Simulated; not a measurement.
System: Al2InSb2As (zincblende [001] superlattice).

The cell holds 12 atoms: 2 In, 2 As, 4 Al and 4 Sb. Its edges and angles: a = 4.346 Å, b = 4.330 Å, c = 18.345 Å, α = 90.0°, β = 90.0°, γ = 90.0°. It derives from InAs. Regions: InAs, 4 atoms (2 In and 2 As); AlSb, 8 atoms (4 Al and 4 Sb). The structure's axis is c.

```xyz
12
Lattice="4.3461 0.0000 0.0000 0.0000 4.3295 0.0000 0.0000 0.0000 18.3449" Properties=species:S:1:pos:R:3 pbc="T T T"
In    0.0000    0.0000    0.8879
As    2.1731    0.0000    2.3912
In    2.1731    2.1648    3.9046
As    0.0000    2.1648    5.4250
Al    0.0000    0.0000    6.7149
Sb    2.1731    0.0000    8.2478
Al    2.1731    2.1648    9.7903
Sb    0.0000    2.1648   11.3307
Al    0.0000    0.0000   12.8768
Sb    2.1731    0.0000   14.4166
Al    2.1731    2.1648   15.9662
Sb    0.0000    2.1648   17.4871
```

The structure was relaxed with PBEsol. The runs that relaxed it are not among those shown. Spin-orbit coupling is left out unless a run names it.

Gaps computed with an electronic-structure code without a self-energy: PBEsol 0.57 eV and PBEsol+SOC 0.43 eV.

Question: Estimate the G0W0@PBEsol gap with 4×4×2 mesh, 1439 empty bands, screening to 150 eV, PAW set soft_1 files.

About 1.17 eV: on its mesh the run moves the gap from 0.56 eV by +0.61 eV. Spin-orbit coupling is not in that value; its −0.14 eV at the PBEsol level would bring it to about 1.04 eV. Bands and cutoff are finite, so the gap is not at the basis limit. The miss can reach some tenths of an eV and take either sign; the mesh is an error of its own. The 4×4×2 mesh is coarse for this cell (its supercell is 17 Å along the shortest edge). The RPA ε∞ on it, from the PBEsol start, is 18.37, 23.86 and 28.92; such meshes misread the long-range screening, most where the gap is narrow. The many-body steps are scalar-relativistic: spin-orbit coupling is not in them.

Run times and hardware (Al2InSb2As, 12 atoms, cutoff 420 eV), all on 1 × NVIDIA H100 80GB HBM3 (shared by up to 6 runs) with 3 threads of AMD EPYC 7R13 (Zen 3), shared host:

| run | level | k-mesh | empty bands | screening cutoff | frequencies | wall time |
| --- | --- | --- | --- | --- | --- | --- |
| SCF and bands | PBEsol | 6×6×2 | – | – | – | 16 s |
| G0W0 | PBEsol | 4×4×2 | 1439 | 150 eV | contour deformation | 4.7 min |
| SCF and bands | PBEsol, spin-orbit | 6×6×2 | – | – | – | 20 s |

[Paths, hosts, dates, memory and timing lines, banners, echoed tables and standing remarks are left out of the program output.]

[Logs are printed without paths, hosts, clocks, repeated set-up lines and the standing remarks that a program may print on its own settings, such as how far it seeks lower states.]

[Runs of the session that timed out or met a known fault of the program may be left out.]

[Cells called generated may have been cut or substituted from an entry of the Crystallography Open Database or the Materials Project.]

[Hosts, paths, dates, database ids (printed as entryN), source tags and the programs' standing remarks are cut or masked in the printed files.]
